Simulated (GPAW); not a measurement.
## 1T-SnSe2 monolayer: work function by functional and basis

Wanted: work functions and dipole of 1T-SnSe2 monolayer, with the cost of each level. Where a layer proves gapped, the work function hangs on where the smearing puts the Fermi level, and the band edges take its place.

Calculated with GPAW 26.7.0; GPAW, PAW setups; layer in a repeated cell with vacuum, relaxation of atoms and in-plane cell, in the first sound run; inputs show where later runs differ.

Most raw output is cut from this account.

**1. The structure**

The cell holds 3 atoms: 2 Se and 1 Sn. Its edges and angles: a = 3.870 Å, b = 3.870 Å, c = 16.110 Å, α = 90.0°, β = 90.0°, γ = 120.0°. Vacuum lies along c.

**2. Relaxation**

Forces are removed first; all later runs use this geometry.

run.py reads:

```python
import json
import numpy as np
from ase import Atoms
from ase.filters import FrechetCellFilter
from ase.optimize import BFGS
from gpaw import GPAW, PW

slab = Atoms(
    ['Se', 'Sn', 'Se'],
    positions=[
        [1.93500, 1.11717, 7.00000],
        [0.00000, 0.00000, 8.05524],
        [-0.00000, 2.23435, 9.11049]],
    cell=[[3.87, 0.0, 0.0], [-1.935, 3.35152, 0.0], [0.0, 0.0, 16.1105]],
    pbc=[True, True, True])

slab.calc = GPAW(mode=PW(600), xc='PBE', kpts={'size': (9, 9, 1), 'gamma': True},
                 occupations={'name': 'fermi-dirac', 'width': 0.05}, nbands='200%',
                 convergence={'density': 1e-05}, maxiter=200,
                 symmetry={'tolerance': 1e-3}, txt='slab.txt')
result = {}
# The in-plane cell is free; stress needs a cell that repeats along all three vectors
path = []
opt = BFGS(FrechetCellFilter(slab, mask=[1, 1, 0, 0, 0, 1]), maxstep=0.2)
opt.attach(lambda: path.append((slab.get_potential_energy(), slab.positions.tolist(), slab.get_forces().tolist())))
result['relaxed'] = bool(opt.run(fmax=0.02, steps=45))
result['path'] = path
result['cell'] = slab.cell.tolist()
print('in-plane lattice', slab.cell.cellpar().round(4)[[0, 1, 5]])
energy = slab.get_potential_energy()
fermi = slab.calc.get_fermi_level()
v = slab.calc.get_electrostatic_potential().mean((0, 1)) - fermi
n = slab.calc.get_pseudo_density().mean((0, 1))
L = slab.cell[2, 2]
z = np.arange(len(v)) * L / len(v)
low, high = slab.positions[:, 2].min(), slab.positions[:, 2].max()
below, above = np.interp([low - 4.8, high + 4.8], z, v)
slopes = [np.interp(x, z, np.gradient(v, z)) for x in (low - 4.8, high + 4.8)]
eps = np.array([[slab.calc.get_eigenvalues(k, s) for k in range(len(slab.calc.get_ibz_k_points()))]
                for s in range(slab.calc.get_number_of_spins())]) - fermi
top, bottom = eps[eps < 0].max(), eps[eps > 0].min()
dipole = slab.get_dipole_moment()[2]
print(f'energy {energy:.4f} eV, Fermi level {fermi:.4f} eV, dipole {dipole:.5f} e A')
print(f'potential 4.8 A off the faces, from the Fermi level: lower {below:.4f} eV, upper {above:.4f} eV')
print(f'slope of the potential there: lower {slopes[0]:.5f}, upper {slopes[1]:.5f} eV/A')
print(f'nearest levels on the mesh: {top:.4f} and {bottom:.4f} eV')
print('magnetic moment', round(slab.get_magnetic_moment(), 3))
result.update(energy=energy, fermi=fermi, dipole=dipole, below=below, above=above, slopes=slopes, edges=[top, bottom],
              z=z.tolist(), v=v.tolist(), n=n.tolist(), positions=slab.positions.tolist(),
              forces=slab.get_forces(apply_constraint=False).tolist(), moments=slab.get_magnetic_moments().tolist())
json.dump(result, open('result.json', 'w'))
```

Started as:

```bash
> OMP_NUM_THREADS=1 OPENBLAS_NUM_THREADS=1 python run.py
```

Wall time 6.7 min (1 thread of Arm Neoverse V2, shared host); peak memory 0.41 GiB.

This step gave:

```yaml
dipole_along_the_normal: -2.47e-5 e·Å
levels_nearest_the_fermi_level_on_the_mesh: -0.4379, 0.4209 eV from the Fermi level
```

The electrostatic potential energy of an electron (without an applied field's), less the Fermi level, planar mean by z:

```csv
z (Å),"electrostatic potential energy of an electron (without an applied field's), less the Fermi level, planar mean (eV)"
0.0,5.61
0.5,5.61
1.0,5.61
1.5,5.61
2.0,5.61
2.5,5.61
3.0,5.61
3.5,5.61
4.0,5.58
4.5,5.49
5.0,5.08
5.5,3.25
6.0,-3.83
6.5,-13.6
7.0,-5.09
7.5,-6.28
8.0,-14.1
8.5,-8.18
9.0,-4.11
9.5,-12.5
10.0,-6.65
10.5,2.38
11.0,4.87
11.5,5.44
12.0,5.57
12.5,5.60
13.0,5.61
13.5,5.61
14.0,5.61
14.5,5.61
15.0,5.61
15.5,5.61
16.0,5.61
```

The pseudo valence density, planar mean by z:

```csv
z (Å),"pseudo valence density, planar mean (e/Å³)"
3.0,7.0e-5
3.5,3.1e-4
4.0,0.00135
4.5,0.00596
5.0,0.0265
5.5,0.108
6.0,0.274
6.5,0.186
7.0,0.347
7.5,0.421
8.0,1.08
8.5,0.532
9.0,0.340
9.5,0.232
10.0,0.274
10.5,0.143
11.0,0.0371
11.5,0.00841
12.0,0.00190
12.5,4.4e-4
13.0,1.0e-4
```

The relaxation lowered the energy of the cell by 2.84 eV (energies extrapolated to zero smearing; the optimiser's log prints free energies). The largest force left on a free atom is 0.0015 eV/Å.

**3. The slab's potential**

With the geometry fixed, the planar mean of the potential gives the vacuum level on each side.

This step: GPAW, PAW setups; slab in vacuum (GPAW 26.7.0).

The cell differs from the one that the last finished run ended in (c 16.110 → 17.188 Å).

Edit run.py of step 2 so:

```diff
@@ -3,4 +3,2 @@
 from ase import Atoms
-from ase.filters import FrechetCellFilter
-from ase.optimize import BFGS
 from gpaw import GPAW, PW
@@ -10,21 +8,14 @@
     positions=[
-        [1.93500, 1.11717, 7.00000],
-        [0.00000, 0.00000, 8.05524],
-        [-0.00000, 2.23435, 9.11049]],
-    cell=[[3.87, 0.0, 0.0], [-1.935, 3.35152, 0.0], [0.0, 0.0, 16.1105]],
-    pbc=[True, True, True])
+        [1.93202, 1.11545, 7.00000],
+        [-0.00000, -0.00000, 8.59374],
+        [-0.00000, 2.23091, 10.18749]],
+    cell=[[3.86405, 0.0, 0.0], [-1.93202, 3.34636, 0.0], [0.0, 0.0, 17.1875]],
+    pbc=[True, True, False])
 
-slab.calc = GPAW(mode=PW(600), xc='PBE', kpts={'size': (9, 9, 1), 'gamma': True},
+slab.calc = GPAW(mode=PW(400), xc='PBE', kpts={'size': (9, 9, 1), 'gamma': True},
                  occupations={'name': 'fermi-dirac', 'width': 0.05}, nbands='200%',
                  convergence={'density': 1e-05}, maxiter=200,
+                 poissonsolver={'dipolelayer': 'xy'},
                  symmetry={'tolerance': 1e-3}, txt='slab.txt')
 result = {}
-# The in-plane cell is free; stress needs a cell that repeats along all three vectors
-path = []
-opt = BFGS(FrechetCellFilter(slab, mask=[1, 1, 0, 0, 0, 1]), maxstep=0.2)
-opt.attach(lambda: path.append((slab.get_potential_energy(), slab.positions.tolist(), slab.get_forces().tolist())))
-result['relaxed'] = bool(opt.run(fmax=0.02, steps=45))
-result['path'] = path
-result['cell'] = slab.cell.tolist()
-print('in-plane lattice', slab.cell.cellpar().round(4)[[0, 1, 5]])
 energy = slab.get_potential_energy()
```

Run time: 18 s. Hardware: 1 thread; peak memory 0.19 GiB.

This step gave:

- dipole along the normal: 8.08e-5 e·Å
- levels nearest the Fermi level on the mesh: -0.4364, 0.4194 eV from the Fermi level
- upper work function: 5.617 eV
- lower work function: 5.615 eV
- upper ionisation energy: 6.053 eV

Table of electrostatic potential energy of an electron (without an applied field's), less the Fermi level, planar mean by z:

z (Å), electrostatic potential energy of an electron (without an applied field's), less the Fermi level, planar mean (eV) and a bar from the least value:
```
      0.0        5.6 ##############################
      0.5        5.6 ##############################
      1.0        5.6 ##############################
      1.5        5.6 ##############################
      2.0        5.6 ##############################
      2.5        5.6 ##############################
      3.0        5.6 ##############################
      3.5        5.6 ##############################
      4.0        5.6 ##############################
      4.5        5.6 ##############################
      5.0        5.5 ##############################
      5.5        5.1 #############################
      6.0        3.5 ###########################
      6.5       -3.0 #################
      7.0      -13.6 
      7.5       -5.6 #############
      8.0       -5.7 #############
      8.5      -13.9 
      9.0       -8.9 ########
      9.5       -4.0 ###############
     10.0      -11.8 ###
     10.5       -7.7 ##########
     11.0        2.0 ########################
     11.5        4.8 #############################
     12.0        5.4 ##############################
     12.5        5.6 ##############################
     13.0        5.6 ##############################
     13.5        5.6 ##############################
     14.0        5.6 ##############################
     14.5        5.6 ##############################
     15.0        5.6 ##############################
     15.5        5.6 ##############################
     16.0        5.6 ##############################
     16.5        5.6 ##############################
     17.0        5.6 ##############################
```

The pseudo valence density, planar mean by z:

z (Å), pseudo valence density, planar mean (e/Å³) and a bar from the least value:
```
     0.00       0.00 
     0.64       0.00 
     1.07       0.00 
     1.72       0.00 
     2.36       0.00 
     3.01       0.00 
     3.44       0.00 
     4.08       0.00 
     4.73       0.00 
     5.37       0.02 #
     5.80       0.06 ##
     6.45       0.25 ########
     7.09       0.19 ######
     7.52       0.35 ############
     8.16       0.54 ##################
     8.81       0.90 ##############################
     9.45       0.33 ###########
     9.88       0.32 ###########
    10.53       0.28 #########
    11.17       0.10 ###
    11.60       0.03 #
    12.25       0.00 
    12.89       0.00 
    13.54       0.00 
    13.96       0.00 
    14.61       0.00 
    15.25       0.00 
    15.90       0.00 
    16.33       0.00 
    16.97       0.00
```

The layer is gapped, so the Fermi level lies somewhere inside the gap, set by smearing and numerics, and these work functions are no property of the material; the band edges below the vacuum level are. The potential is flat to 1.8e-4 eV/Å where it is read, so the vacuum is wide enough.

**4. Self-consistent run: xc = "LDA"**

The same geometry under LDA, to see how far the functional moves the levels against the vacuum.

Edit run.py of step 3 so:

```diff
@@ -14,3 +14,3 @@
 
-slab.calc = GPAW(mode=PW(400), xc='PBE', kpts={'size': (9, 9, 1), 'gamma': True},
+slab.calc = GPAW(mode=PW(400), xc='LDA', kpts={'size': (9, 9, 1), 'gamma': True},
                  occupations={'name': 'fermi-dirac', 'width': 0.05}, nbands='200%',
```

Wall time 19 s (1 thread); peak memory 0.18 GiB.

Numbers from this step:

| Quantity | Value |
| --- | --- |
| dipole along the normal | 8.23e-5 e·Å |
| levels nearest the Fermi level on the mesh | -0.3695, 0.3528 eV from the Fermi level |
| upper work function | 5.892 eV |
| lower work function | 5.890 eV |
| upper ionisation energy | 6.261 eV |

The electrostatic potential energy of an electron (without an applied field's), less the Fermi level, planar mean by z:

```csv
z (Å),"electrostatic potential energy of an electron (without an applied field's), less the Fermi level, planar mean (eV)"
0.0,5.89
0.5,5.89
1.0,5.89
1.5,5.89
2.0,5.89
2.5,5.89
3.0,5.89
3.5,5.89
4.0,5.88
4.5,5.87
5.0,5.78
5.5,5.41
6.0,3.79
6.5,-2.68
7.0,-13.3
7.5,-5.25
8.0,-5.37
8.5,-13.6
9.0,-8.53
9.5,-3.62
10.0,-11.5
10.5,-7.39
11.0,2.26
11.5,5.06
12.0,5.70
12.5,5.85
13.0,5.88
13.5,5.89
14.0,5.89
14.5,5.89
15.0,5.89
15.5,5.89
16.0,5.89
16.5,5.89
17.0,5.89
```

Pseudo valence density, planar mean against z:

z (Å), pseudo valence density, planar mean (e/Å³) and a bar from the least value:
```
     0.00       0.00 
     0.64       0.00 
     1.07       0.00 
     1.72       0.00 
     2.36       0.00 
     3.01       0.00 
     3.44       0.00 
     4.08       0.00 
     4.73       0.00 
     5.37       0.02 #
     5.80       0.06 ##
     6.45       0.25 ########
     7.09       0.19 ######
     7.52       0.35 ############
     8.16       0.54 ##################
     8.81       0.90 ##############################
     9.45       0.33 ###########
     9.88       0.32 ###########
    10.53       0.28 #########
    11.17       0.10 ###
    11.60       0.03 #
    12.25       0.00 
    12.89       0.00 
    13.54       0.00 
    13.96       0.00 
    14.61       0.00 
    15.25       0.00 
    15.90       0.00 
    16.33       0.00 
    16.97       0.00
```

Force by atom:

```csv
atom,x (eV/Å),y (eV/Å),z (eV/Å),size
Se1,0.000,0.000,0.454,0.454
Sn2,0.000,0.000,0.000,0.000
Se3,0.000,0.000,-0.454,0.454
```

The highest filled level lies 0.369 eV under the Fermi level, so the ionisation energy from the upper face is 5.892 + 0.369 = 6.261 eV, against 6.053 eV in the base run.

**5. Self-consistent run: xc = "RPBE"**

The same geometry under RPBE, to see how far the functional moves the levels against the vacuum.

Edit run.py of step 4 so:

```diff
@@ -14,3 +14,3 @@
 
-slab.calc = GPAW(mode=PW(400), xc='LDA', kpts={'size': (9, 9, 1), 'gamma': True},
+slab.calc = GPAW(mode=PW(400), xc='RPBE', kpts={'size': (9, 9, 1), 'gamma': True},
                  occupations={'name': 'fermi-dirac', 'width': 0.05}, nbands='200%',
```

The job ended after 18 s (1 thread; peak memory 0.19 GiB).

Numbers from this step:

- dipole along the normal: 8.04e-5 e·Å
- levels nearest the Fermi level on the mesh: -0.4729, 0.4555 eV from the Fermi level
- upper work function: 5.509 eV
- lower work function: 5.507 eV
- upper ionisation energy: 5.982 eV

The highest filled level lies 0.473 eV under the Fermi level, so the ionisation energy from the upper face is 5.509 + 0.473 = 5.982 eV, against 6.053 eV in the base run.

**6. Self-consistent run: xc = "vdW-DF2"**

The same geometry under vdW-DF2, to see how far the functional moves the levels against the vacuum (the van der Waals functionals take revPBE setups).

Edit run.py of step 5 so:

```diff
@@ -14,3 +14,3 @@
 
-slab.calc = GPAW(mode=PW(400), xc='RPBE', kpts={'size': (9, 9, 1), 'gamma': True},
+slab.calc = GPAW(mode=PW(400), xc='vdW-DF2', kpts={'size': (9, 9, 1), 'gamma': True},
                  occupations={'name': 'fermi-dirac', 'width': 0.05}, nbands='200%',
```

Wall time 24 s (1 thread); peak memory 0.33 GiB.

Numbers from this step:

```yaml
dipole_along_the_normal: 8.02e-5 e·Å
levels_nearest_the_fermi_level_on_the_mesh: -0.3991, 0.3816 eV from the Fermi level
upper_work_function: 5.985 eV
lower_work_function: 5.983 eV
upper_ionisation_energy: 6.384 eV
```

The highest filled level lies 0.399 eV under the Fermi level, so the ionisation energy from the upper face is 5.985 + 0.399 = 6.384 eV, against 6.053 eV in the base run.

**7. Self-consistent run: xc = "revPBE"**

The same geometry under revPBE, to see how far the functional moves the levels against the vacuum.

Edit run.py of step 6 so:

```diff
@@ -14,3 +14,3 @@
 
-slab.calc = GPAW(mode=PW(400), xc='vdW-DF2', kpts={'size': (9, 9, 1), 'gamma': True},
+slab.calc = GPAW(mode=PW(400), xc='revPBE', kpts={'size': (9, 9, 1), 'gamma': True},
                  occupations={'name': 'fermi-dirac', 'width': 0.05}, nbands='200%',
```

It took 18 s on 1 thread; peak memory 0.19 GiB.

This step gave:

```yaml
dipole_along_the_normal: 8.05e-5 e·Å
levels_nearest_the_fermi_level_on_the_mesh: -0.4644, 0.4471 eV from the Fermi level
upper_work_function: 5.511 eV
lower_work_function: 5.509 eV
upper_ionisation_energy: 5.975 eV
```

Electrostatic potential energy of an electron (without an applied field's), less the Fermi level, planar mean against z:

z (Å), electrostatic potential energy of an electron (without an applied field's), less the Fermi level, planar mean (eV) and a bar from the least value:
```
      0.0        5.5 ##############################
      0.5        5.5 ##############################
      1.0        5.5 ##############################
      1.5        5.5 ##############################
      2.0        5.5 ##############################
      2.5        5.5 ##############################
      3.0        5.5 ##############################
      3.5        5.5 ##############################
      4.0        5.5 ##############################
      4.5        5.5 ##############################
      5.0        5.4 ##############################
      5.5        5.0 #############################
      6.0        3.4 ###########################
      6.5       -3.1 #################
      7.0      -13.7 
      7.5       -5.7 #############
      8.0       -5.8 #############
      8.5      -14.0 
      9.0       -9.0 ########
      9.5       -4.1 ###############
     10.0      -11.9 ###
     10.5       -7.8 ##########
     11.0        1.9 ########################
     11.5        4.7 #############################
     12.0        5.3 ##############################
     12.5        5.5 ##############################
     13.0        5.5 ##############################
     13.5        5.5 ##############################
     14.0        5.5 ##############################
     14.5        5.5 ##############################
     15.0        5.5 ##############################
     15.5        5.5 ##############################
     16.0        5.5 ##############################
     16.5        5.5 ##############################
     17.0        5.5 ##############################
```

The highest filled level lies 0.464 eV under the Fermi level, so the ionisation energy from the upper face is 5.511 + 0.464 = 5.975 eV, against 6.053 eV in the base run.

**8. OptPBE vdW: xc = "optPBE-vdW"**

The same geometry under optPBE-vdW, to see how far the functional moves the levels against the vacuum (the van der Waals functionals take revPBE setups).

Edit run.py of step 7 so:

```diff
@@ -14,3 +14,3 @@
 
-slab.calc = GPAW(mode=PW(400), xc='revPBE', kpts={'size': (9, 9, 1), 'gamma': True},
+slab.calc = GPAW(mode=PW(400), xc='optPBE-vdW', kpts={'size': (9, 9, 1), 'gamma': True},
                  occupations={'name': 'fermi-dirac', 'width': 0.05}, nbands='200%',
```

Wall time 24 s (1 thread); peak memory 0.33 GiB.

This step gave:

| Property | Result |
| --- | --- |
| dipole along the normal | 8.06e-5 e·Å |
| levels nearest the Fermi level on the mesh | -0.4383, 0.4211 eV from the Fermi level |
| upper work function | 5.828 eV |
| lower work function | 5.826 eV |
| upper ionisation energy | 6.267 eV |

The highest filled level lies 0.438 eV under the Fermi level, so the ionisation energy from the upper face is 5.828 + 0.438 = 6.267 eV, against 6.053 eV in the base run.

**9. Real-space grid: mode = "fd"**

A real-space grid is a second complete basis, so it checks the plane-wave result.

Edit run.py of step 8 so:

```diff
@@ -3,3 +3,3 @@
 from ase import Atoms
-from gpaw import GPAW, PW
+from gpaw import GPAW
 
@@ -14,3 +14,3 @@
 
-slab.calc = GPAW(mode=PW(400), xc='optPBE-vdW', kpts={'size': (9, 9, 1), 'gamma': True},
+slab.calc = GPAW(mode='fd', h=0.18, xc='PBE', kpts={'size': (9, 9, 1), 'gamma': True},
                  occupations={'name': 'fermi-dirac', 'width': 0.05}, nbands='200%',
```

Run time: 74 s. Hardware: 1 thread; peak memory 0.5 GiB.

This step gave:

- dipole along the normal: -5.59e-5 e·Å
- levels nearest the Fermi level on the mesh: -0.4382, 0.4212 eV from the Fermi level
- upper work function: 5.614 eV
- lower work function: 5.612 eV
- upper ionisation energy: 6.052 eV

The highest filled level lies 0.438 eV under the Fermi level, so the ionisation energy from the upper face is 5.614 + 0.438 = 6.052 eV, against 6.053 eV in the base run.

[end of part 1 of 2]

[Logs are printed without paths, hosts, clocks, repeated set-up lines and the standing remarks that a program may print on its own settings, such as how far it seeks lower states.]

[Hosts, paths, dates, database ids (printed as entryN), source tags and the programs' standing remarks are cut or masked in the printed files.]
